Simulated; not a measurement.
# Y on Pt(100): change of the work function, part 2 of 4

Wanted: Δφ(θ) for Y/Pt(100), starting from the hollow site.

Plane-wave DFT, PBE, built-in PAW (the session's first sound run).

So far, work function, upper face (eV): step 2 (the clean slab) 5.65.

## Step 3: Adsorbate added, coverage 0.25 ML

System of this step: YPt16 (Y/Pt(100)). The cell holds 17 atoms: 16 Pt and 1 Y. Its edges and angles: a = 5.544 Å, b = 5.544 Å, c = 26.733 Å, α = 90.0°, β = 90.0°, γ = 90.0°. Vacuum lies along c.

The clean slab as it ended is repeated in the plane and the adsorbate is set on one face; the cell's size fixes the coverage, and the k-mesh shrinks with it to keep the sampling density about even. Adsorbate and upper layers relax, since the dipole depends on the height.

File input.yaml:

```yaml
crystal:
  lattice:
    - [5.5437171646, 0.0, 0.0]
    - [0.0, 5.5437171646, 0.0]
    - [0.0, 0.0, 26.732727535]
  atoms:
    - { symbol: Pt, position: [0.25, 0.25, 0.3366659832] }
    - { symbol: Pt, position: [0.0, 0.0, 0.4099843529] }
    - { symbol: Pt, position: [0.25, 0.25, 0.4847568374] }
    - { symbol: Pt, position: [0.0, 0.0, 0.5583577604] }
    - { symbol: Pt, position: [0.25, 0.75, 0.3366659832] }
    - { symbol: Pt, position: [0.0, 0.5, 0.4099843529] }
    - { symbol: Pt, position: [0.25, 0.75, 0.4847568374] }
    - { symbol: Pt, position: [0.0, 0.5, 0.5583577604] }
    - { symbol: Pt, position: [0.75, 0.25, 0.3366659832] }
    - { symbol: Pt, position: [0.5, 0.0, 0.4099843529] }
    - { symbol: Pt, position: [0.75, 0.25, 0.4847568374] }
    - { symbol: Pt, position: [0.5, 0.0, 0.5583577604] }
    - { symbol: Pt, position: [0.75, 0.75, 0.3366659832] }
    - { symbol: Pt, position: [0.5, 0.5, 0.4099843529] }
    - { symbol: Pt, position: [0.75, 0.75, 0.4847568374] }
    - { symbol: Pt, position: [0.5, 0.5, 0.5583577604] }
    - { symbol: "Y", position: [0.25, 0.25, 0.6633340168] }
kpoints:
  mp_grid: { grid: [6, 6, 1] }
hamiltonian:
  xc: pbe
scf:
  occupations: { method: fermi_dirac, width: 0.1 }
  convergence: { dr2_threshold: 1.0e-08 }
efield:
  axis: 3
  dipole_correction: true
  ramp_position: 0.97
  ramp_width: 0.06
relax:
  f_tol: 0.02
  max_steps: 60
  constraints: [{ sites: [0, 1, 4, 5, 8, 9, 12, 13] }]
output:
  bader: true
  dos: { projected: true, e_range: [-8, 4] }
  write_potential: true
  write_density: true
  volumetric_format: npy
  elf: true
```

Command:

```
dft run input.yaml --threads 4 --pin off --max-ram 12288MiB --backend cpu --events-out ev --progress --plain --runs-dir out
```

Numbers of over 12 decimals in the logs are rounded to 6 here.

The log of the run:

```text
[...]
Crystal: 17 atoms, lattice volume = 821.572 Å³
Basis set: ecut = 420 eV, 16125 PW (Γ), exchange–correlation on 80×80×360 points (8 copies of the dense FFT grid, shifted against one another)
Bands: 180, of which v1, the nominal top of the filled ones, is band 150 counted from 1 (149 counted from 0)
Symmetry: 8 space group operations
[...]
k-points: 10 of 36
[...]
SCF iter   1: F=—  HF=-204210.768315 eV  |F-HF|=—  |Δ(HF+E_count)|=         —  Δρ=1.02e-2  dr2=1.03e1  ethr=1.77e-3  p=0.416 e·Å  D=9.17e-2 V/Å  ΔV_dip=-2.45 eV  dr2_dipole=1.73e-1  V_vac-E_F(+/−)=2.69/5.14 eV  ⟨swp⟩=7.6  Hψ=7277  notcnv=0  defer=38
[...]
SCF iter  13: F=-204210.555774 eV  HF=-204210.555774 eV  |F-HF|=3.67e-9  |Δ(HF+E_count)|=   5.40e-8  Δρ=4.42e-7  dr2=3.45e-9  ethr=3.34e-12  p=0.439 e·Å  D=9.67e-2 V/Å  ΔV_dip=-2.58 eV  dr2_dipole=2.32e-10  V_vac-E_F(+/−)=3.07/5.65 eV  ⟨swp⟩=17.7  Hψ=12518  notcnv=0
SCF 1 converged in 13 iterations: F = -204210.555774 eV  dr2 = 3.45e-9
[...]
relax step   1: F+E_penalty+E_count = -204210.55577352 eV  Δ(F+E_penalty+E_count) = +0.000e0 eV  max|allowed force component| = 3.647e0 eV/Å  Δτ_max = 0.0000 Å  (13 SCF iters, accepted)
[...]
SCF iter  12: F=-204211.518685 eV  HF=-204211.518685 eV  |F-HF|=3.14e-9  |Δ(HF+E_count)|=   1.40e-8  Δρ=5.32e-7  dr2=9.11e-9  ethr=1.64e-12  p=0.480 e·Å  D=1.06e-1 V/Å  ΔV_dip=-2.83 eV  dr2_dipole=2.84e-9  V_vac-E_F(+/−)=2.83/5.66 eV  ⟨swp⟩=15.1  Hψ=13929  notcnv=0
SCF 2 converged in 12 iterations: F = -204211.518685 eV  dr2 = 9.11e-9
[...]
relax step   2: F+E_penalty+E_count = -204211.51868496 eV  Δ(F+E_penalty+E_count) = -9.629e-1 eV  max|allowed force component| = 3.881e0 eV/Å  Δτ_max = 0.1950 Å  (12 SCF iters, accepted)
SCF iter   1: F=—  HF=-204212.432395 eV  |F-HF|=—  |Δ(HF+E_count)|=         —  Δρ=3.78e-3  dr2=4.59e-1  ethr=1.99e-3  p=0.480 e·Å  D=1.06e-1 V/Å  ΔV_dip=-2.83 eV  dr2_dipole=2.26e-2  V_vac-E_F(+/−)=2.85/5.68 eV  ⟨swp⟩=4.0  Hψ=3587  notcnv=0  defer=72
[...]
SCF iter  12: F=-204212.393033 eV  HF=-204212.393033 eV  |F-HF|=5.59e-9  |Δ(HF+E_count)|=   2.03e-8  Δρ=4.14e-7  dr2=5.51e-9  ethr=3.34e-12  p=0.532 e·Å  D=1.17e-1 V/Å  ΔV_dip=-3.13 eV  dr2_dipole=1.93e-9  V_vac-E_F(+/−)=2.53/5.66 eV  ⟨swp⟩=10.0  Hψ=11718  notcnv=0
SCF 3 converged in 12 iterations: F = -204212.393033 eV  dr2 = 5.51e-9
relax step   3: F+E_penalty+E_count = -204212.39303301 eV  Δ(F+E_penalty+E_count) = -8.743e-1 eV  max|allowed force component| = 3.525e0 eV/Å  Δτ_max = 0.1950 Å  (12 SCF iters, accepted)
[...]
relax step   4: F+E_penalty+E_count = -204213.06658527 eV  Δ(F+E_penalty+E_count) = -6.736e-1 eV  max|allowed force component| = 2.338e0 eV/Å  Δτ_max = 0.1950 Å  (11 SCF iters, accepted)
[...]
relax step   5: F+E_penalty+E_count = -204213.38548261 eV  Δ(F+E_penalty+E_count) = -3.189e-1 eV  max|allowed force component| = 4.447e-1 eV/Å  Δτ_max = 0.1949 Å  (11 SCF iters, accepted)
[...]
relax step   6: F+E_penalty+E_count = -204213.40920524 eV  Δ(F+E_penalty+E_count) = -2.372e-2 eV  max|allowed force component| = 2.065e-1 eV/Å  Δτ_max = 0.1411 Å  (12 SCF iters, accepted)
[...]
relax step   7: F+E_penalty+E_count = -204213.42698686 eV  Δ(F+E_penalty+E_count) = -1.778e-2 eV  max|allowed force component| = 6.257e-2 eV/Å  Δτ_max = 0.0443 Å  (11 SCF iters, accepted)
SCF iter   1: F=—  HF=-204213.427961 eV  |F-HF|=—  |Δ(HF+E_count)|=         —  Δρ=1.81e-4  dr2=5.92e-4  ethr=1.76e-6  p=0.611 e·Å  D=1.35e-1 V/Å  ΔV_dip=-3.60 eV  dr2_dipole=1.86e-4  V_vac-E_F(+/−)=2.07/5.66 eV  ⟨swp⟩=2.0  Hψ=3008  notcnv=0  defer=9
[...]
SCF iter   8: F=-204213.427276 eV  HF=-204213.427276 eV  |F-HF|=1.06e-8  |Δ(HF+E_count)|=   2.50e-8  Δρ=4.47e-7  dr2=3.16e-9  ethr=3.34e-12  p=0.611 e·Å  D=1.35e-1 V/Å  ΔV_dip=-3.60 eV  dr2_dipole=1.72e-10  V_vac-E_F(+/−)=2.07/5.66 eV  ⟨swp⟩=11.2  Hψ=12146  notcnv=0
SCF 8 converged in 8 iterations: F = -204213.427276 eV  dr2 = 3.16e-9
relax step   8: F+E_penalty+E_count = -204213.42727590 eV  Δ(F+E_penalty+E_count) = -2.890e-4 eV  max|allowed force component| = 9.144e-3 eV/Å  Δτ_max = 0.0044 Å  (8 SCF iters, accepted)
NSCF: frozen V_eff on 10 k-points
[...]
SCF converged after 8 iterations
Free energy (F): -204213.427276 eV
[...]
Internal energy: -204212.606946 eV  (E = F + TS)
E sigma→0 (E₀):  -204213.017111 eV
Entropy (-TS):   -0.820330 eV (-48.255 meV/atom)
Fermi energy:    4.645950 eV
Dipole field:    D = 0.134614 V/Å  (p = 0.611187 e·Å, saw-weighted, corrected)
Work function:   Φ+ = 2.0652 eV   Φ− = 5.6638 eV
[...]
--- Forces (eV/Å), atoms counted from 1 ---
  atom   1  Pt     0.00000000     0.00000000    -0.07266150
  atom   2  Pt     0.09032975     0.09032975     0.08445907
  atom   3  Pt     0.00000000     0.00000000     0.00659820
  atom   4  Pt    -0.00197468    -0.00197468    -0.00194754
  atom   5  Pt     0.00000000     0.00000000    -0.08374192
  atom   6  Pt     0.09032975    -0.09032975     0.08445907
  atom   7  Pt    -0.00000000     0.00000000     0.00038955
  atom   8  Pt    -0.00197468     0.00197468    -0.00194754
  atom   9  Pt     0.00000000     0.00000000    -0.08374192
  atom  10  Pt    -0.09032975     0.09032975     0.08445907
  atom  11  Pt     0.00000000     0.00000000     0.00038955
  atom  12  Pt     0.00197468    -0.00197468    -0.00194754
  atom  13  Pt    -0.00000000     0.00000000    -0.09905018
  atom  14  Pt    -0.09032975    -0.09032975     0.08445907
  atom  15  Pt     0.00000000     0.00000000    -0.00737326
  atom  16  Pt     0.00197468     0.00197468    -0.00194754
  atom  17  Y     -0.00000000     0.00000000     0.00914376
  max |Σ_I F_I| component: 1.60e-6 eV/Å
--- Band table (eV; the first three rows and the last of 10) ---
  k-point 0: bands = [... 146 lower, 4.8075, 4.8075, 5.1856, 5.2188, 5.2893, 5.3895, 5.5529, 5.5529, ... 26 higher]
  k-point 1: bands = [... 146 lower, 4.6407, 4.7118, 4.8204, 4.8706, 4.8880, 5.0728, 5.1997, 5.3386, ... 26 higher]
  k-point 2: bands = [... 146 lower, 4.5250, 4.5523, 4.6386, 4.6665, 4.7445, 4.8989, 4.9052, 4.9743, ... 26 higher]
  k-point 9: bands = [... 146 lower, 3.7184, 3.7184, 4.4169, 4.5650, 4.5650, 4.6310, 4.6475, 4.6797, ... 26 higher]
--- Relaxed structure (8 steps of the walk, 8 accepted, 0 SCFs on fresh bases) ---
  F+E_penalty+E_count = -204213.42727590 eV   max|allowed force component| = 9.144e-3 eV/Å
  atoms:
    - { symbol: Pt, position: [0.25, 0.25, 0.3366659832] }
    - { symbol: Pt, position: [0.0, 0.0, 0.4099843529] }
    - { symbol: Pt, position: [0.25, 0.25, 0.486702] }
    - { symbol: Pt, position: [-0.00540384, -0.00540384, 0.562585] }
    - { symbol: Pt, position: [0.25, 0.75, 0.3366659832] }
    - { symbol: Pt, position: [0.0, 0.5, 0.4099843529] }
    - { symbol: Pt, position: [0.25, 0.75, 0.485668] }
    - { symbol: Pt, position: [-0.00540384, 0.505404, 0.562585] }
    - { symbol: Pt, position: [0.75, 0.25, 0.3366659832] }
    - { symbol: Pt, position: [0.5, 0.0, 0.4099843529] }
    - { symbol: Pt, position: [0.75, 0.25, 0.485668] }
    - { symbol: Pt, position: [0.505404, -0.00540384, 0.562585] }
    - { symbol: Pt, position: [0.75, 0.75, 0.3366659832] }
    - { symbol: Pt, position: [0.5, 0.5, 0.4099843529] }
    - { symbol: Pt, position: [0.75, 0.75, 0.484146] }
    - { symbol: Pt, position: [0.505404, 0.505404, 0.562585] }
    - { symbol: Y, position: [0.25, 0.25, 0.630536] }
--- Bader charges: 17 sites ---
  site symbol  charge [e]  shift [e]
     0     Pt     -0.0466     0.0000
     1     Pt      0.0534     0.0000
     2     Pt      0.0223     0.0000
     3     Pt     -0.3695     0.0000
     4     Pt     -0.0483     0.0000
     5     Pt      0.0534     0.0000
     6     Pt      0.0080     0.0000
     7     Pt     -0.3695     0.0000
     8     Pt     -0.0483     0.0000
     9     Pt      0.0534     0.0000
    10     Pt      0.0080     0.0000
    11     Pt     -0.3695     0.0000
    12     Pt     -0.0463     0.0000
    13     Pt      0.0534     0.0000
    14     Pt     -0.0242     0.0000
    15     Pt     -0.3695     0.0000
    16      Y      1.4397     0.0001
  estimated error of the sums over rays = 4.7e-4 e
```

It took 4.2 min on 4 threads of Intel Xeon 6975P-C (Granite Rapids), shared host; peak memory 3.7 GiB; 16 min of CPU time.

The steps of the relaxation:

```csv
step,energy less that of the first step (eV),largest force component (eV/Å)
1,0.0000,3.6466
2,-0.9629,3.8809
3,-1.8373,3.5250
4,-2.5108,2.3376
5,-2.8297,0.4447
6,-2.8534,0.2065
7,-2.8712,0.0626
8,-2.8715,0.0091
```

Forces are held to the 8 operations that the run works with; a distortion that breaks them can't arise in this run.

The atoms that moved most (Å):

```csv
atom,dx,dy,dz,length
Y17,0.000,0.000,-0.877,0.877
Pt16,0.030,0.030,0.113,0.121
Pt12,0.030,-0.030,0.113,0.121
Pt8,-0.030,0.030,0.113,0.121
Pt4,-0.030,-0.030,0.113,0.121
Pt3,0.000,0.000,0.052,0.052
Pt7,0.000,0.000,0.024,0.024
Pt11,0.000,0.000,0.024,0.024
```

The relaxed structure:

```xyz
17
Lattice="5.5437 0.0000 0.0000 0.0000 5.5437 0.0000 0.0000 0.0000 26.7327" Properties=species:S:1:pos:R:3
Pt    1.3859    1.3859    9.0000
Pt    0.0000    0.0000   10.9600
Pt    1.3859    1.3859   13.0109
Pt   -0.0300   -0.0300   15.0394
Pt    1.3859    4.1578    9.0000
Pt    0.0000    2.7719   10.9600
Pt    1.3859    4.1578   12.9832
Pt   -0.0300    2.8018   15.0394
Pt    4.1578    1.3859    9.0000
Pt    2.7719    0.0000   10.9600
Pt    4.1578    1.3859   12.9832
Pt    2.8018   -0.0300   15.0394
Pt    4.1578    4.1578    9.0000
Pt    2.7719    2.7719   10.9600
Pt    4.1578    4.1578   12.9425
Pt    2.8018    2.8018   15.0394
Y     1.3859    1.3859   16.8559
```

This step gave:

```yaml
energy_at_zero_smearing: -204213.0171 eV
work_function_upper_face: 2.065 eV
work_function_lower_face: 5.664 eV
dipole_along_the_normal: 0.6112 e·Å
step_between_the_vacuum_levels: -3.599 eV
```

Running mean over 1.96 Å of the planar mean; the ramp of the sawtooth is left out. Electron's electrostatic potential energy less the Fermi level against z:

```csv
z (Å),electron's electrostatic potential energy less the Fermi level (eV)
3.5,5.66
4.0,5.66
4.5,5.66
5.0,5.66
5.5,5.65
6.0,5.62
6.5,5.49
7.0,4.96
7.5,2.58
8.0,-3.03
8.5,-8.77
9.0,-11.3
9.5,-11.8
10.0,-12.0
10.5,-12.1
11.0,-12.1
11.5,-11.7
12.0,-11.5
12.5,-11.7
13.0,-11.9
13.5,-11.3
14.0,-10.8
14.5,-11.2
15.0,-11.6
15.5,-10.4
16.0,-6.59
16.5,-2.55
17.0,-0.999
17.5,-0.430
18.0,0.527
18.5,1.41
19.0,1.80
19.5,1.95
20.0,2.01
20.5,2.04
21.0,2.05
21.5,2.06
22.0,2.06
22.5,2.06
23.0,2.06
23.5,2.07
```

The density of states has structure finer than the step of the table below, so its rows give means over 0.25 eV, whole bins alone (the curve runs from -8 to 1.98 eV). Peaks (eV: height): -4.570: 57.3, -3.310: 45.3, -3.130: 50.8, -3.010: 44.8, -2.830: 58.4, -2.200: 47.8, 0.000: 50.3.

The density of states by energy, zero at the Fermi level; means over each step:

```csv
energy (eV),density of states (states/eV a cell)
-7.75,1.28
-7.50,2.57
-7.25,3.25
-7.00,3.75
-6.75,5.41
-6.50,11.2
-6.25,9.70
-6.00,18.5
-5.75,22.0
-5.50,23.7
-5.25,20.3
-5.00,16.9
-4.75,16.1
-4.50,23.0
-4.25,22.0
-4.00,26.5
-3.75,22.2
-3.50,23.4
-3.25,38.6
-3.00,34.7
-2.75,21.2
-2.50,22.1
-2.25,32.6
-2.00,29.0
-1.75,24.1
-1.50,28.0
-1.25,29.6
-1.00,27.5
-0.75,30.3
-0.50,24.8
-0.25,24.1
0.00,28.7
0.25,15.7
0.50,9.58
0.75,9.40
1.00,8.83
1.25,5.25
1.50,7.99
1.75,8.49
```

Projected DOS per atom over height of the atomic layer and energy from the Fermi level. Layers: Pt4 Pt4 Pt4 Pt4 Y from below.

Ten even steps from '0' (0.01 states/eV) to '9' (2.86 states/eV), each cell a mean:
```
01019
00005
11116
22212
66531
75441
74562
73562
63462
83472
53362
78681
44550
45550
34340
34430
36530
25520
13210
01100
00000
00000
```
Columns: height of the atomic layer (Å) from 9 to 16.9 (not evenly spaced); rows upwards: energy from the Fermi level (eV) from -7.96 to 1.95.

Electrostatic potential energy in the ca plane at fractional y = 0.250, with atoms of Pt and Y within 0.2 Å of it. With pseudopotentials it is smooth inside the atoms' cores, unlike the true potential.

Values in eV, 8 rows by 16 columns, each cell a mean:
```
  0 -14   4   5  -2 -13   5   6   8   7   7   7   8   8   8   8
-25 -61  -2   7 -29 -59   0   9   9   8   8   8   8   8   8   8
-19 -52   0   6 -22 -50   2   8   9   8   8   8   8   8   8   8
  4  -3   5   4   3  -2   6   6   7   5   6   7   8   8   8   8
  0 -14   4   5  -1 -13   5   5  -7 -12   3   7   7   8   8   8
-25 -61  -2   7 -27 -60  -1   5 -35 -43  -1   6   7   8   8   8
-19 -52   0   7 -21 -51   1   5 -29 -36   0   6   7   8   8   8
  4  -3   5   5   3  -2   6   5  -1  -4   4   7   7   8   8   8
```
Columns run along c (16.0 Å, from fractional 0.30 to 0.90 of the cell; values clipped at the 3rd and 97th percentile), rows up along a (5.5 Å). Atoms in or near the plane, at fractional coordinates: Pt at (0.34, 0.25), Pt at (0.49, 0.25), Pt at (0.34, 0.75), Pt at (0.49, 0.75), Y at (0.63, 0.25).

ELF in the ca plane at fractional y = 0.250, with atoms of Pt and Y within 0.2 Å of it. It is the smooth field of the valence electrons, not physical close to the nuclei.

Ten even steps from '0' (0.00) to '9' (0.83), each cell a mean:
```
23332222332223332223333310000000000000000000
33555332222235653222222221000000000000000000
35777532112357775322111111000000000000000000
46788632112368886321111110000000000000000000
35777532112357775322111111000000000000000000
33555322222235543222222221000000000000000000
23332222332223332223333310000010000000000000
23332223333223332223343111100011110000000000
23443322222223432222332367631011111000000000
34676432222246764322223899961001111000000000
46787632112367876321115977972001221100000000
36787632112367876321115977972001221100000000
34676432222246764222223899961001111000000000
23443222222223432222332357521011111000000000
23333223333223332223343111100011110000000000
```
Columns run along c (16.0 Å, from fractional 0.30 to 0.90 of the cell), rows up along a (5.5 Å). Atoms in or near the plane, at fractional coordinates: Pt at (0.34, 0.25), Pt at (0.49, 0.25), Pt at (0.34, 0.75), Pt at (0.49, 0.75), Y at (0.63, 0.25).

Valence density in the ca plane at fractional y = 0.250, with atoms of Pt and Y within 0.2 Å of it. It is the smooth field of the valence electrons, not physical close to the nuclei.

Values in units of 1e0 e/Å³, 8 rows by 16 columns, each cell a mean:
```
0.5 1.3 0.3 0.3 0.6 1.3 0.3 0.2 0.1 0.0 0.0 0.0 0.0 0.0 0.0 0.0
2.6 7.8 0.7 0.2 3.1 7.3 0.5 0.1 0.1 0.0 0.0 0.0 0.0 0.0 0.0 0.0
1.9 5.8 0.5 0.2 2.3 5.5 0.4 0.1 0.1 0.0 0.0 0.0 0.0 0.0 0.0 0.0
0.3 0.6 0.3 0.3 0.4 0.6 0.3 0.3 0.1 0.0 0.0 0.0 0.0 0.0 0.0 0.0
0.5 1.3 0.3 0.3 0.6 1.3 0.3 0.3 0.5 0.6 0.0 0.0 0.0 0.0 0.0 0.0
2.6 7.8 0.7 0.2 2.9 7.5 0.6 0.2 2.0 2.6 0.1 0.0 0.0 0.0 0.0 0.0
1.9 5.8 0.5 0.2 2.1 5.6 0.5 0.2 1.6 2.1 0.1 0.0 0.0 0.0 0.0 0.0
0.3 0.6 0.3 0.3 0.4 0.6 0.3 0.3 0.3 0.3 0.0 0.0 0.0 0.0 0.0 0.0
```
Columns run along c (16.0 Å, from fractional 0.30 to 0.90 of the cell), rows up along a (5.5 Å). Atoms in or near the plane, at fractional coordinates: Pt at (0.34, 0.25), Pt at (0.49, 0.25), Pt at (0.34, 0.75), Pt at (0.49, 0.75), Y at (0.63, 0.25).

The relaxation took 8 steps and lowered the energy by 2.9 eV; the largest force on the free atoms ends at 0.0091 eV/Å.

By hand: a sheet of dipoles makes a step −p/(ε₀A) in the electron's potential. With e/ε₀ = 180.95 V·Å, p = 0.6112 e·Å and A = 30.73 Å², that is −180.95 × (0.6112) / 30.73 = -3.599 eV, and the two vacuum levels of the run differ by -3.599 eV.

The covered face has 2.07 eV, -3.58 eV against the clean one; the bare back face has moved by +0.02 eV, a measure of how thin the slab is.

(Continued in part 3 of 4.)

[Logs are printed without paths, hosts, clocks, repeated set-up lines and the standing remarks that a program may print on its own settings, such as how far it seeks lower states.]

[Hosts, paths, dates, database ids (printed as entryN), source tags and the programs' standing remarks are cut or masked in the printed files.]

[Maps of the electrostatic potential energy from the program leave out the sawtooth potential of an applied field or a dipole correction, so their vacuum need not be flat; planar profiles and work functions include it.]
